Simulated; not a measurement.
Records of electronic-structure calculations.

```cif
data_feru4
_symmetry_space_group_name_H-M 'P 1'
_symmetry_Int_Tables_number 1
_cell_length_a 5.4000
_cell_length_b 2.7000
_cell_length_c 25.4306
_cell_angle_alpha 90.000
_cell_angle_beta 90.000
_cell_angle_gamma 60.000
_cell_volume 321.10
loop_
_atom_site_label
_atom_site_type_symbol
_atom_site_fract_x
_atom_site_fract_y
_atom_site_fract_z
_atom_site_occupancy
Ru1 Ru 0.00000 0.00000 0.33424 1
Ru2 Ru 0.50000 0.00000 0.33424 1
Ru3 Ru 0.33333 0.66667 0.41833 1
Ru4 Ru 0.83333 0.66667 0.41833 1
Ru5 Ru 0.00001 0.99999 0.50289 1
Ru6 Ru 0.50001 0.99999 0.50289 1
Ru7 Ru 0.33242 0.66758 0.58824 1
Ru8 Ru 0.83242 0.66758 0.58824 1
Fe9 Fe 0.99971 0.00029 0.66647 1
Fe10 Fe 0.49971 0.00029 0.66647 1
_calc_subject 'Simulated STM of Fe monolayer on Ru(0001), started antiferromagnetic'
_calc_method 'plane-wave DFT, PBE, built-in PAW; Tersoff-Hamann images (and 3 further levels or steps)'
_calc_program 'unnamed code'
_calc_settings_of_one_run 'cutoff 420 eV, 12×24×1 k-mesh, Fermi-Dirac occupations, smearing width 0.05 eV, collinear spin, surface Fe monolayer on Ru(0001), started antiferromagnetic, biases (-0.1, -0.5, -1, 0.1, 0.5, 1) V, heights (3, 4.5) Å, starting moments 0 0 0 0 0 0 0 0 3 -3 μB'
_calc_cost '6 runs, 29 min in all on 4 threads of Arm Neoverse V2, shared host (the runs of this entry)'
_calc_notes 'The run is spin-polarised, with a total moment of 0.00 μB a cell (absolute 6.12). The program’s warnings: xc potential rough in thin density. Windows of 0.1 eV or less hold few states of the mesh, so their images are sensitive to sampling. The in-plane cell was held at the value typed in, not relaxed. Spin-orbit coupling is left out, which matters for the bands of elements this heavy.'
_calc_work_function '4.68 eV'
_calc_filled_states_sample_bias_minus_0p1_v_setpoint_the_mean_density_at_3_a 'corrugation 0.034 Å, highest over Ru'
_calc_filled_states_sample_bias_minus_0p1_v_setpoint_the_mean_density_at_4p5_a 'corrugation 0.0048 Å, too flat to name a site'
_calc_filled_states_sample_bias_minus_0p5_v_setpoint_the_mean_density_at_3_a 'corrugation 0.011 Å, highest 1.1 Å off the nearest upper atom (Fe)'
_calc_filled_states_sample_bias_minus_0p5_v_setpoint_the_mean_density_at_4p5_a 'corrugation 0.0013 Å, too flat to name a site'
_calc_filled_states_sample_bias_minus_1_v_setpoint_the_mean_density_at_3_a 'corrugation 0.0095 Å, too flat to name a site'
_calc_filled_states_sample_bias_minus_1_v_setpoint_the_mean_density_at_4p5_a 'corrugation 0.0010 Å, too flat to name a site'
_calc_empty_states_sample_bias_plus_0p1_v_setpoint_the_mean_density_at_3_a 'corrugation 0.014 Å, highest over Ru'
_calc_empty_states_sample_bias_plus_0p1_v_setpoint_the_mean_density_at_4p5_a 'corrugation 0.0022 Å, too flat to name a site'
_calc_empty_states_sample_bias_plus_0p5_v_setpoint_the_mean_density_at_3_a 'corrugation 0.024 Å, highest over Ru'
_calc_empty_states_sample_bias_plus_0p5_v_setpoint_the_mean_density_at_4p5_a 'corrugation 0.0038 Å, too flat to name a site'
_calc_empty_states_sample_bias_plus_1_v_setpoint_the_mean_density_at_3_a 'corrugation 0.028 Å, highest over Fe'
_calc_empty_states_sample_bias_plus_1_v_setpoint_the_mean_density_at_4p5_a 'corrugation 0.0030 Å, too flat to name a site'
```

[Logs are printed without paths, hosts, clocks, repeated set-up lines and the standing remarks that a program may print on its own settings, such as how far it seeks lower states.]

[Hosts, paths, dates, database ids (printed as entryN), source tags and the programs' standing remarks are cut or masked in the printed files.]
